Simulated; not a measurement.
# As (buckled honeycomb monolayer): band edges against the vacuum level

How far do hybrids and GW move each band edge of As (buckled honeycomb monolayer) on an absolute scale?

Calculated with an electronic-structure code; density functionals and G0W0, plane waves, PAW, Coulomb interaction cut off across the vacuum.

## Step 1: Set-up

The cell holds 2 atoms: 2 As. Its edges and angles: a = 3.544 Å, b = 3.544 Å, c = 26.000 Å, α = 90.0°, β = 90.0°, γ = 120.0°. Vacuum lies along c.

The structure was relaxed with PBEsol. The runs that relaxed it are not among those shown. The Coulomb interaction is cut off across the vacuum.

## Step 2: PBEsol, 6×6×1 mesh

Levels along a band path, at the cheap level, show where the edges lie and whether the meshes to come will hold them.

This step: DFT, PBEsol, plane waves, PAW; PAW set soft_1.

Input file input.yaml:

```yaml
crystal:
  lattice:
    - [3.5443329079, 0.0, 0.0]
    - [-1.7721664539, 3.0694823377, 0.0]
    - [0.0, 0.0, 26.0]
  atoms:
    - { symbol: As, position: [0.3333333333, 0.6666666667, 0.4732851741] }
    - { symbol: As, position: [0.6666666667, 0.3333333333, 0.5267148259] }
  periodic: [true, true, false]
kpoints:
  mp_grid: { grid: [6, 6, 1] }
  band_path:
    path:
      - [0, 0, 0]
      - [0.5, 0, 0]
      - [0.3333333333333, 0.3333333333333, 0]
      - [0, 0, 0]
    npoints: 10
hamiltonian:
  xc: pbesol
  pseudopotentials: { kind: paw, paw: { folder: soft_1 }, xc_functional: pbe }
scf:
  occupations: { method: fermi_dirac, width: 0.02 }
  n_extra_bands: 4
output:
  eigenvalues: true
  forces: true
  stress: true
  write_density: true
  write_potential: true
  elf: true
  volumetric_format: npy
```

On the command line:

```console
> dft run input.yaml --threads 4 --pin off --max-ram 17510MiB --backend cpu --events-out ev --progress --plain --runs-dir out
```

Numbers of over 12 decimals in the logs are rounded to 6 here.

The log of the run:

```text
scf.n_extra_bands = 4 over 15 filled bands (N_el = 30.0): the run solves 19 bands
Engine: dft, aarch64-unknown-linux-gnu
Pseudopotentials: kind: paw
Pseudopotential: As, paw, valence charge 15, recommended cutoff 420 eV (normal), soft_1/As.paw
Functional definition: PBEsol
  exchange = pbesol_x
  correlation = pbesol_c
Crystal: 2 atoms, lattice volume = 282.861 Å³
Basis set: ecut = 420 eV, 5469 PW (Γ), exchange–correlation on 48×48×360 points (8 copies of the dense FFT grid, shifted against one another)
Bands: 19, of which v1, the nominal top of the filled ones, is band 15 counted from 1 (14 counted from 0)
Symmetry: 12 space group operations
Space group: P-3m1 (ITA 164), of the structure as read, at distance tolerance 6.6e-5 Å
k-points: 7 of 36
Non-local potential: As, projectors of the file, l = 0: 2, l = 1: 2, l = 2: 3, l = 3: 1
PAW form: soft (Blöchl's): semilocal exchange-correlation on the pseudo side does not see the compensation charge
PAW frozen core: As, regenerated for the run's functional, and the local potential with it (the file was generated under x = pbe(κ = 0.804, μ = 0.219515), c = pbe(β = 0.066725))
PAW one-centre angular grid: As, 590 points (default); XC on 64 Gauss nodes
Initial density: superposition of atomic densities (neutral atoms: chi_scale 0, normalization atom)
Initial wavefunctions: pseudopotential atomic-orbital guess
Functional: x = pbesol(κ = 0.804, μ = 0.123457), c = pbesol(β = 0.046)
iter 1 solved again at ethr=1.01e-3 eV; its pass at ethr=3.10e-3 eV (dr2=3.03e-1 eV) is discarded
SCF iter   1: F=—  HF=-9625.904091 eV  |F-HF|=—  |Δ(HF+E_count)|=         —  Δρ=1.14e-2  dr2=3.04e-1  ethr=1.01e-3  ⟨swp⟩=1.9  Hψ=1103  notcnv=0
preconditioner: auto → none  [insulator: Δε(μ)=1.640 eV  Ē_g=9.771 eV  σ=0.020 eV  W_gap=1.00  n_scr=14 (ndim 8)  ℏωp=7.0 eV  f_vac=0.782  D(μ)=0.00/eV (n_scr^D=0)  ε∞_Penn≈1.5]
SCF iter   2: F=—  HF=-9625.841474 eV  |F-HF|=—  |Δ(HF+E_count)|=   6.26e-2  Δρ=5.23e-3  dr2=4.80e-2  ethr=1.01e-3  ⟨swp⟩=3.6  Hψ=246  notcnv=0
SCF iter   3: F=—  HF=-9625.834451 eV  |F-HF|=—  |Δ(HF+E_count)|=   7.02e-3  Δρ=1.02e-3  dr2=3.45e-3  ethr=1.60e-4  ⟨swp⟩=4.1  Hψ=307  notcnv=0
SCF iter   4: F=—  HF=-9625.833362 eV  |F-HF|=—  |Δ(HF+E_count)|=   1.09e-3  Δρ=3.22e-4  dr2=7.55e-5  ethr=1.15e-5  ⟨swp⟩=4.3  Hψ=323  notcnv=0
SCF iter   5: F=—  HF=-9625.833389 eV  |F-HF|=—  |Δ(HF+E_count)|=   2.63e-5  Δρ=3.76e-5  dr2=1.45e-6  ethr=2.52e-7  ⟨swp⟩=2.3  Hψ=178  notcnv=0
SCF iter   6: F=—  HF=-9625.833388 eV  |F-HF|=—  |Δ(HF+E_count)|=   2.45e-7  Δρ=3.18e-6  dr2=3.22e-8  ethr=3.33e-10  ⟨swp⟩=17.3  Hψ=1442  notcnv=0
SCF iter   7: F=-9625.833388 eV  HF=-9625.833388 eV  |F-HF|=4.38e-10  |Δ(HF+E_count)|=   7.09e-8  Δρ=1.11e-6  dr2=1.35e-9  ethr=1.07e-10  ⟨swp⟩=10.7  Hψ=965  notcnv=0
SCF 1 converged in 7 iterations: F = -9625.833388 eV  dr2 = 1.35e-9
[...]
NSCF: frozen V_eff on 31 k-points
WARN: The input density's exchange-correlation potential varies sharply where the density is thin. Do not read a vacuum level from v_tot or v_xc, or from such a field of the output density. On a cell that repeats whose density bears no net charge and no dipole along the vacuum's axis use v_es (v_loc + v_h of the components); under efield.dipole_correction with no amplitude use v_es + v_field, which holds any external [...]
SCF converged after 7 iterations
Free energy (F): -9625.833388 eV
Harris-Foulkes:  -9625.833388 eV  (|F-HF|=4.38e-10)
Internal energy: -9625.833388 eV  (E = F + TS)
E sigma→0 (E₀):  -9625.833388 eV
Fermi energy:    -4.554847 eV
--- Per-component energies (eV) ---
  E_band       = -916.308677
  E_kinetic    = 193.264803
  E_local      = -45424.053874  (includes V_loc(G=0)·N_el)
  E_nonlocal   = -783.327337
  E_hartree    = 22735.110929
  E_xc         = -138.845457
  E_vxc        = -145.832927  (∫ρ·V_xc dr)
  E_paw        = -3942.233181  (= ΣΔE_a)
  E_vpaw       = -226.580171  (= ΣTr[D̂ρ^β])
  E_aug_tail   = -0.000015  (compensation charges beyond the density's cutoff)
  E_ewald      = 17732.317884
  E_core_change = 1.932860  (= ΣΔE_core)
  E_smearing   = -0.000000  (= −TS)
  E_closure    = 0.000000  (closes the sum)
  Σ components = -9625.833388   (vs F -9625.833388, Δ=0.00e0)
--- Forces (eV/Å), atoms counted from 1 ---
  atom   1  As    -0.00000000     0.00000000     0.03463434
  atom   2  As     0.00000000    -0.00000000    -0.03463434
  max |Σ_I F_I| component: 6.94e-18 eV/Å
--- 2D stress c σ (N/m, compression-positive) ---
        0.141978      -0.000000       0.000000
       -0.000000       0.141978       0.000000
        0.000000       0.000000       0.000000
  P = ½ c Tr σ = 0.1420 N/m
--- Band table (eV; the first three rows and the last of 7) ---
  k-point 0: bands = [... 11 lower, -12.6500, -6.0558, -5.2837, -5.2837, -3.2012, -1.7438, -1.7438, -0.4684]
  k-point 1: bands = [... 11 lower, -12.5987, -7.6505, -5.9982, -5.8833, -3.0512, -1.0817, -1.0814, 0.0230]
  k-point 2: bands = [... 11 lower, -13.2922, -9.1975, -6.9287, -6.1755, -3.8040, -1.5290, -0.6992, 1.0797]
  k-point 6: bands = [... 11 lower, -15.4071, -9.9707, -7.4493, -7.4493, -3.5033, -0.7322, -0.7322, 2.7654]
```

Wall time 2.1 s (4 threads of Arm Neoverse V1, shared host); peak memory 0.49 GiB.

In the SCF lines HF is the Harris–Foulkes energy and dr2 the Hartree energy of the density residual, in eV; the loop may stop once dr2 is under the threshold and the program's other checks hold. Hψ counts applications of the Hamiltonian.

This step gave:

```yaml
filled_bands: 15
gap: 1.476 eV
valence_top_at: Γ
conduction_bottom_at: k = (0.300, 0.000, 0.000)
least_direct_gap: 2.082 eV
cell_height: 26.00 Å
thickness_between_outer_atoms: 1.389 Å
ionisation_potential_top_face: 5.284 eV
electron_affinity_top_face: 3.808 eV
```

The gap is indirect, with the least direct gap 0.61 eV higher.

The planar mean of the electrostatic potential energy by height above the sheet's middle:

```csv
height above the sheet's middle (Å),planar mean of the electrostatic potential energy (eV)
-5.0,-3.5e-4
-4.5,-0.00130
-4.0,-0.00510
-3.5,-0.0192
-3.0,-0.0740
-2.5,-0.293
-2.0,-1.17
-1.5,-4.88
-1.0,-7.17
-0.5,-7.84
0.0,-11.6
0.5,-7.84
1.0,-7.17
1.5,-4.88
2.0,-1.17
2.5,-0.293
3.0,-0.0740
3.5,-0.0192
4.0,-0.00510
4.5,-0.00130
5.0,-3.5e-4
```

## Step 3: HSE06, 6×6×1 mesh

HSE06 mixes in a quarter of exact exchange at short range. Exchange couples all pairs of k points, which makes a full band path dear, so levels are read on the mesh and at chosen points.

This step: DFT, HSE06, plane waves, PAW; PAW set soft_1.

Input file input.yaml:

```yaml
crystal:
  lattice:
    - [3.5443329079, 0.0, 0.0]
    - [-1.7721664539, 3.0694823377, 0.0]
    - [0.0, 0.0, 26.0]
  atoms:
    - { symbol: As, position: [0.3333333333, 0.6666666667, 0.4732851741] }
    - { symbol: As, position: [0.6666666667, 0.3333333333, 0.5267148259] }
  periodic: [true, true, false]
kpoints:
  mp_grid: { grid: [6, 6, 1] }
  band_path:
    path:
      - [0.0, 0.0, 0.0]
      - [0.5, 0.0, 0.0]
      - [0.3333333333, 0.3333333333, 0.0]
      - [0.3, 0.0, 0.0]
    npoints: 1
hamiltonian:
  xc: hse06
  pseudopotentials: { kind: paw, paw: { folder: soft_1 } }
scf:
  occupations: { method: fixed }
  n_extra_bands: 4
  convergence: { dr2_threshold: 1.0e-10 }
output:
  eigenvalues: true
```

The log of the run:

```text
[...]
davidson cushion auto → on  (no smearing: the cushion is to keep the highest requested band from converging to the state above it; pin scf.eigensolver.cushion to override)
Crystal: 2 atoms, lattice volume = 282.861 Å³
Basis set: ecut = 420 eV, 5469 PW (Γ)
Bands: 19, of which v1, the nominal top of the filled ones, is band 15 counted from 1 (14 counted from 0)
Symmetry: 12 space group operations
[...]
k-points: 7 of 36
[...]
SCF iter   3: F=—  HF=-9712.241858 eV  |F-HF|=—  |Δ(HF+E_count)|=   1.98e-3  Δρ=1.00e-3  dr2=2.52e-3  ethr=5.61e-6  ⟨swp⟩=4.6  Hψ=849  notcnv=0
eigensolver tolerance schedule calibrated: the retry pair's looser diagonalisation under-reported the residual by θ = 0.33 (0.22/decade); ethr = c·dr2/N_el runs at the constant in force after the calibration composes with the one it found (an armed cap, an earlier calibration), c = 2.1e-2
[...]
NSCF: frozen V_eff on 4 k-points
hybrid SCF converged: 2 outer / 14 inner (+4 warm-up), last move |dexx| = 8.07e-7 eV, tail = 3.12e-8 eV
Stability not checked: this state was not tested for a lower state beside it, because the functional holds exact exchange (a hybrid, or Hartree-Fock), whose exchange loop this test does not read (fock_operator; see scf.lower_state_search)
Free energy (F): -9714.493047 eV
Frozen-core exchange: fock
[...]
Internal energy: -9714.493047 eV  (E = F + TS)
E sigma→0 (E₀):  -9714.493047 eV
Fermi energy:    -5.674897 eV
[...]
--- Band table (eV; the first three rows and the last of 7) ---
  k-point 0: bands = [... 11 lower, -13.7177, -6.5193, -5.6749, -5.6749, -2.7336, -1.3184, -1.3184, -0.4128]
  k-point 1: bands = [... 11 lower, -13.6408, -8.2002, -6.4453, -6.3403, -2.6947, -0.6754, -0.5888, 0.1348]
  k-point 2: bands = [... 11 lower, -14.3837, -9.9545, -7.4733, -6.6429, -3.5293, -1.1114, -0.1674, 1.1542]
  k-point 6: bands = [... 11 lower, -16.7453, -10.7715, -8.0493, -8.0493, -3.2169, -0.2420, -0.2420, 3.1001]
  the weakly bound empty levels are not read free of the cell's end (exact_exchange)
```

The job ended after 42 s (4 threads; peak memory 3 GiB; 2.6 min of CPU time).

Numbers from this step:

```
gap                             : 2.146 eV
valence top at                  : Γ
conduction bottom at            : k = (0.000, 0.333, 0.000)
least direct gap                : 2.941 eV
cell height                     : 26.00 Å
thickness between outer atoms   : 1.389 Å
ionisation potential (top face) : 5.675 eV
electron affinity (top face)    : 3.529 eV
exact-exchange fraction         : 0.25
```

The gap stands +0.67 eV against PBEsol.

## Step 4: PBE0, 6×6×1 mesh

PBE0 keeps its quarter of exact exchange at all distances, which suits crystals with ε∞ near 4 best.

This step: DFT, PBE0, plane waves, PAW; PAW set soft_1.

Changes to input.yaml since step 3:

```diff
@@ -19,3 +19,3 @@
 hamiltonian:
-  xc: hse06
+  xc: pbe0
   pseudopotentials: { kind: paw, paw: { folder: soft_1 } }
@@ -24,3 +24,2 @@
   n_extra_bands: 4
-  convergence: { dr2_threshold: 1.0e-10 }
 output:
```

The log of the run:

```text
[...]
Crystal: 2 atoms, lattice volume = 282.861 Å³
Basis set: ecut = 420 eV, 5469 PW (Γ)
Bands: 19, of which v1, the nominal top of the filled ones, is band 15 counted from 1 (14 counted from 0)
Symmetry: 12 space group operations
[...]
k-points: 7 of 36
[...]
SCF iter   4: F=-9712.240809 eV  HF=-9712.240801 eV  |F-HF|=8.12e-6  |Δ(HF+E_count)|=   8.68e-4  Δρ=3.63e-4  dr2=1.19e-4  ethr=1.71e-6  ⟨swp⟩=4.6  Hψ=489  notcnv=0  defer=1
[...]
--- Band table (eV; the first three rows and the last of 7) ---
  k-point 0: bands = [... 11 lower, -14.1449, -6.9043, -6.0013, -6.0013, -2.4147, -0.9526, -0.9526, -0.1902]
  k-point 1: bands = [... 11 lower, -14.0659, -8.5711, -6.7809, -6.7095, -2.3573, -0.3487, -0.2091, 0.3521]
  k-point 2: bands = [... 11 lower, -14.8071, -10.3596, -7.8268, -7.0036, -3.2015, -0.7476, 0.2217, 1.4069]
  k-point 6: bands = [... 11 lower, -17.1726, -11.1833, -8.4257, -8.4257, -2.8727, 0.1379, 0.1379, 3.4572]
  the weakly bound empty levels are not read free of the cell's end (exact_exchange)
[key lines of the parts left out:]
Free energy (F): -9714.420018 eV
Fermi energy:    -6.001324 eV
```

The job ended after 41 s (4 threads; peak memory 3 GiB; 2.6 min of CPU time).

This step gave:

```yaml
gap: 2.800 eV
valence_top_at: Γ
conduction_bottom_at: k = (0.000, 0.333, 0.000)
least_direct_gap: 3.587 eV
ionisation_potential_top_face: 6.001 eV
electron_affinity_top_face: 3.201 eV
```

The gap stands +1.32 eV against PBEsol.

## Step 5: G0W0@PBEsol, 105 bands, 6×6×1 mesh

Now the one-shot GW correction: screening in the RPA, then the self-energy of the levels asked for. This step takes PAW set soft_1 files.

This step: G0W0 on PBEsol, plane waves, PAW; PAW set soft_1.

Input file input.yaml:

```yaml
crystal:
  lattice:
    - [3.5443329079, 0.0, 0.0]
    - [-1.7721664539, 3.0694823377, 0.0]
    - [0.0, 0.0, 26.0]
  atoms:
    - { symbol: As, position: [0.3333333333, 0.6666666667, 0.4732851741] }
    - { symbol: As, position: [0.6666666667, 0.3333333333, 0.5267148259] }
  periodic: [true, true, false]
kpoints:
  mp_grid: { grid: [6, 6, 1] }
hamiltonian:
  xc: pbesol
  pseudopotentials: { kind: paw, paw: { folder: soft_1 }, xc_functional: pbe }
scf:
  occupations: { method: fixed }
gw:
  n_empty_bands: 90
  ecut_chi: 27.0
  qp_bands: [v2, c2]
  qp_kpoints: band_edges
  screening: { model: contour_deformation }
```

The log of the run:

```text
[...]
Crystal: 2 atoms, lattice volume = 282.861 Å³
Basis set: ecut = 420 eV, 5469 PW (Γ)
Bands: 19, of which v1, the nominal top of the filled ones, is band 15 counted from 1 (14 counted from 0)
Symmetry: 12 space group operations
[...]
k-points: 7 of 36
[...]
1    17     -1.0813    -9.0193    -3.5398   -13.6021  0.7184    -0.0086    -0.0383  root
[...]
6    14     -7.4492   -15.8656     2.3544   -13.4089  0.6948    -7.5522    -7.5513  root
     6    15     -7.4492   -15.8656     2.3544   -13.4089  0.6948    -7.5522    -7.5513  root
     6    16     -3.5032    -7.5574    -2.9571   -11.2726  0.7422    -2.7260    -2.7451  root
     6    17     -0.7321    -7.6822    -3.7427   -12.3188  0.7104     0.1766     0.1618  root
[key lines of the parts left out:]
SCF converged after 7 iterations
Free energy (F): -9625.833385 eV
Fermi energy:    -5.283550 eV
```

The job ended after 13 s (4 threads; peak memory 0.61 GiB; 49 s of CPU time).

Numbers from this step:

```
bands summed                                 : 105
plane waves in the screening matrix          : 113
G0W0 gap on the mesh                         : 2.088 eV
k of the valence top                         : 0, 0, 0
k of the conduction bottom                   : 0, 0.3333, 0
starting gap on the mesh                     : 1.480 eV
least direct G0W0 gap on the computed points : 3.014 eV
```

The gap on the mesh goes from 1.48 eV to 2.09 eV, a correction of +0.61 eV. Between the two edge states, bare exchange in place of the xc potential would open the gap by 4.84 eV, and correlation takes back 4.24 eV.

(Continued in part 2 of 2.)

[Paths, hosts, dates, memory and timing lines, banners, echoed tables and standing remarks are left out of the program output.]

[Logs are printed without paths, hosts, clocks, repeated set-up lines and the standing remarks that a program may print on its own settings, such as how far it seeks lower states.]

[Runs of the session that timed out or met a known fault of the program may be left out.]

[Cells called generated may have been cut or substituted from an entry of the Crystallography Open Database or the Materials Project.]

[Hosts, paths, dates, database ids (printed as entryN), source tags and the programs' standing remarks are cut or masked in the printed files.]
